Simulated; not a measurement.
# Stack of Ti2CCl2 MXene under Ti2CO2 MXene, upper layer turned by 180° in a perpendicular field, part 4 of 4

What dipole does a perpendicular field induce in the stack of Ti2CCl2 MXene under Ti2CO2 MXene, upper layer turned by 180°? A positive field points along +c.

Plane-wave DFT, PBEsol-D3(BJ), built-in PAW.

So far. Step 11 (Field on, atoms free, field -0.1 V/Å): The dipole is -0.115 e·Å, -0.0647 e·Å from its value without field. Step 12 (Response, atoms relaxed): The induced dipole is that of a conductor 14.12 Å thick.

**13. A changed input: efield.amplitude = -0.3 and efield.ramp_width = 0.04**

This step: plane-wave DFT, PBEsol-D3(BJ), built-in PAW.

A run with a changed input: it repeats the earlier run at 0.03 V/Å with efield.amplitude from 0.03 to -0.3 and efield.ramp_width from 0.06 to 0.04.

Input file input.yaml:

```yaml
crystal:
  lattice:
    - [3.058748885, 0.0, 0.0]
    - [-1.5293744425, 2.6489542382, 0.0]
    - [0.0, 0.0, 30.5414238138]
  atoms:
    - { symbol: Cl, position: [0.3333333333, 0.6666666667, 0.2946817429] }
    - { symbol: Ti, position: [0.6666666667, 0.3333333333, 0.3499435454] }
    - { symbol: C, position: [0.0, 0.0, 0.3864643763] }
    - { symbol: Ti, position: [0.3333333333, 0.6666666667, 0.4231987161] }
    - { symbol: Cl, position: [0.6666666667, 0.3333333333, 0.4776530833] }
    - { symbol: O, position: [0.0, 0.0, 0.563868929] }
    - { symbol: Ti, position: [0.6666666667, 0.3333333333, 0.5929528332] }
    - { symbol: C, position: [0.3333333333, 0.6666666667, 0.6346005101] }
    - { symbol: Ti, position: [0.0, 0.0, 0.6767004521] }
    - { symbol: O, position: [0.6666666667, 0.3333333333, 0.7053182571] }
kpoints:
  mp_grid: { grid: [18, 18, 1] }
  band_path:
    path: [[0, 0, 0], [0.5, 0, 0], [0.33333333, 0.33333333, 0], [0, 0, 0]]
    npoints: 16
hamiltonian:
  xc: pbesol
  dispersion: d3bj
scf:
  occupations: { method: fermi_dirac, width: 0.05 }
  convergence: { dr2_threshold: 1.0e-10 }
efield:
  axis: 3
  dipole_correction: true
  ramp_position: 0.97
  ramp_width: 0.04
  amplitude: -0.3
output:
  write_potential: true
  write_density: true
  volumetric_format: npy
```

On the command line:

```console
$ dft run input.yaml --threads 4 --pin off --max-ram 6144MiB --backend cpu --events-out ev --progress --plain --runs-dir out
```

Numbers of over 12 decimals in the logs are rounded to 6 here.

The program printed:

```text
[...]
Crystal: 10 atoms, lattice volume = 247.461 Å³
Basis set: ecut = 420 eV, 4771 PW (Γ)
Bands: 51, of which v1, the nominal top of the filled ones, is band 41 counted from 1 (40 counted from 0)
Symmetry: 6 space group operations
[...]
k-points: 37 of 324 (time reversal used)
[...]
SCF iter   1: F=—  HF=-13659.716143 eV  |F-HF|=—  |Δ(HF+E_count)|=         —  Δρ=1.15e-1  dr2=5.52e1  ethr=3.10e-3  p=-0.196 e·Å  D=-1.44e-1 V/Å  ΔV_dip=4.38 eV  dr2_dipole=8.51e-2  V_vac-E_F(+/−)=6.14/10.24 eV  ⟨swp⟩=7.0  Hψ=8532  notcnv=0  defer=4
[...]
SCF iter  16: F=-13647.466484 eV  HF=-13647.466484 eV  |F-HF|=8.91e-11  |Δ(HF+E_count)|=  4.13e-10  Δρ=1.24e-7  dr2=3.76e-11  ethr=1.00e-12  p=-0.235 e·Å  D=-1.72e-1 V/Å  ΔV_dip=5.25 eV  dr2_dipole=2.32e-13  V_vac-E_F(+/−)=3.28/6.51 eV  ⟨swp⟩=14.6  Hψ=7086  notcnv=0
SCF 1 converged in 16 iterations: F = -13647.466484 eV  dr2 = 3.76e-11
[...]
SCF converged after 16 iterations
Free energy (F): -13647.466484 eV
[...]
Internal energy: -13647.447105 eV  (E = F + TS)
E sigma→0 (E₀):  -13647.456794 eV
Entropy (-TS):   -0.019379 eV (-1.938 meV/atom)
Fermi energy:    3.505566 eV
Dipole field:    D = -0.172003 V/Å  (p = -0.235224 e·Å, saw-weighted, corrected)
Work function:   not extracted (applied field tilts the vacuum); planar V_es + V_field profile in the machine report
[...]
--- Band table (eV; the first three rows and the last of 37) ---
  k-point 0: bands = [... 37 lower, 2.1887, 3.0830, 3.0830, 3.5031, 3.5031, 3.5358, 3.7223, 3.7223, ... 6 higher]
  k-point 1: bands = [... 37 lower, 2.2370, 2.6845, 2.8142, 3.4398, 3.5831, 3.6201, 3.9097, 3.9957, ... 6 higher]
  k-point 2: bands = [... 37 lower, 1.9625, 2.3356, 2.4036, 3.2253, 3.7817, 3.7974, 3.9363, 4.3606, ... 6 higher]
  k-point 36: bands = [... 37 lower, 0.2808, 0.4084, 0.4627, 4.0077, 4.2604, 4.5221, 4.6396, 4.6542, ... 6 higher]
```

The job ended after 34 s (4 threads of Arm Neoverse V2, shared host; peak memory 0.88 GiB).

Numbers from this step:

```yaml
energy_at_zero_smearing: -13647.4568 eV
dipole_along_the_normal: -0.2352 e·Å
```

The electronic bands at the labelled points (eV, zero at the Fermi level):

```
  point  band 38  band 39  band 40  band 41  band 42  band 43  band 44  band 45
      Γ    -1.32    -0.42    -0.42     0.00     0.00     0.03     0.22     0.22
halfway    -2.53    -1.86    -1.63    -1.17     0.24     0.86     1.01     1.10
      M    -2.53    -2.12    -2.07    -2.01     0.01     1.30     1.74     1.76
halfway    -3.27    -2.81    -2.43    -0.77     0.48     1.24     1.40     1.54
      K    -3.22    -3.10    -3.04     0.50     0.75     1.02     1.13     1.15
halfway    -3.04    -2.51    -1.79    -0.47     0.04     0.38     1.26     1.36
      Γ    -1.32    -0.42    -0.42     0.00     0.00     0.03     0.22     0.22
```

```
                     quantity  this run  earlier run  difference
dipole along the normal (e·Å)   -0.2352     -0.03137       -0.20
```

The applied field differs, and the slope found earlier predicts a dipole of -0.235 e·Å; this run gives -0.235 e·Å, in line with it.

**14. A changed input**

Another changed input: it repeats the earlier run at 0.03 V/Å with efield.amplitude from 0.03 to -0.05 and efield.dipole_correction from true to false.

input.yaml, as its differences from that of step 13:

```diff
@@ -29,6 +29,6 @@
   axis: 3
-  dipole_correction: true
+  dipole_correction: false
   ramp_position: 0.97
-  ramp_width: 0.04
-  amplitude: -0.3
+  ramp_width: 0.06
+  amplitude: -0.05
 output:
```

The program printed:

```text
[...]
Crystal: 10 atoms, lattice volume = 247.461 Å³
Basis set: ecut = 420 eV, 4771 PW (Γ)
Bands: 51, of which v1, the nominal top of the filled ones, is band 41 counted from 1 (40 counted from 0)
Symmetry: 6 space group operations
[...]
k-points: 37 of 324 (time reversal used)
[...]
SCF iter   1: F=—  HF=-13647.679922 eV  |F-HF|=—  |Δ(HF+E_count)|=         —  Δρ=1.22e-2  dr2=3.36e0  ethr=1.77e-3  p=-0.058 e·Å  V_vac-E_F(+/−)=5.04/6.31 eV  ⟨swp⟩=7.2  Hψ=8280  notcnv=0  defer=2
[...]
SCF iter  18: F=-13647.431336 eV  HF=-13647.431336 eV  |F-HF|=1.13e-10  |Δ(HF+E_count)|=  8.37e-11  Δρ=9.53e-8  dr2=4.36e-11  ethr=1.00e-12  p=-0.147 e·Å  V_vac-E_F(+/−)=4.28/5.37 eV  ⟨swp⟩=10.2  Hψ=6540  notcnv=0
SCF 1 converged in 18 iterations: F = -13647.431336 eV  dr2 = 4.36e-11
[...]
SCF converged after 18 iterations
Free energy (F): -13647.431336 eV
[...]
Internal energy: -13647.412391 eV  (E = F + TS)
E sigma→0 (E₀):  -13647.421864 eV
Entropy (-TS):   -0.018946 eV (-1.895 meV/atom)
Fermi energy:    3.538149 eV
Dipole field:    D = -0.107718 V/Å  (p = -0.147310 e·Å, saw-weighted)
Work function:   not extracted (applied field tilts the vacuum); planar V_es + V_field profile in the machine report
[...]
--- Band table (eV; the first three rows and the last of 37) ---
  k-point 0: bands = [... 37 lower, 2.2322, 3.1222, 3.1222, 3.5327, 3.5327, 3.5633, 3.7603, 3.7603, ... 6 higher]
  k-point 1: bands = [... 37 lower, 2.2801, 2.7236, 2.8531, 3.4688, 3.6124, 3.6476, 3.9481, 4.0340, ... 6 higher]
  k-point 2: bands = [... 37 lower, 2.0013, 2.3783, 2.4422, 3.2540, 3.8108, 3.8246, 3.9748, 4.3992, ... 6 higher]
  k-point 36: bands = [... 37 lower, 0.3108, 0.4437, 0.5112, 4.0337, 4.2987, 4.5542, 4.6661, 4.6994, ... 6 higher]
```

It took 32 s on 4 threads; peak memory 0.89 GiB; 2.1 min of CPU time.

```
                     quantity  this run  earlier run  difference
dipole along the normal (e·Å)   -0.1473     -0.03137       -0.12
```

The applied field differs, and the slope found earlier predicts a dipole of -0.0808 e·Å; this run gives -0.147 e·Å, 0.067 e·Å less.

With the dipole correction off, the periodic images add a field of their own to the typed one.

These numbers are not those of the isolated slab.

**15. Outcome**

```
gap without field                             : none
work function, upper face                     : 5.42 eV
step between the vacuum levels                : 1.11 eV
equivalent conductor thickness, atoms held    : 13.8 Å
equivalent conductor thickness, atoms relaxed : 14.1 Å
```

The induced dipole equals that of a perfect conductor 13.79 Å thick, while the outer atoms lie 12.54 Å apart. The two faces differ: the vacuum level above lies 1.11 eV higher than the one below. Letting the atoms follow the field adds 0.33 Å to the equivalent conductor thickness: the ionic part of the response. There is no gap over 0.03 eV, with or without the field. The main runs have no spin polarisation; a magnetic state could lie lower and would change these results. The MXene's terminations sit over the metal atoms of its far layer; the site over carbon or nitrogen, which some compounds prefer, was not run. With this functional, D3(BJ) tends to leave the relaxed cell short of measured lattice constants, by some per cent.

[Logs are printed without paths, hosts, clocks, repeated set-up lines and the standing remarks that a program may print on its own settings, such as how far it seeks lower states.]

[Hosts, paths, dates, database ids (printed as entryN), source tags and the programs' standing remarks are cut or masked in the printed files.]

[Maps of the electrostatic potential energy from the program leave out the sawtooth potential of an applied field or a dipole correction, so their vacuum need not be flat; planar profiles and work functions include it.]
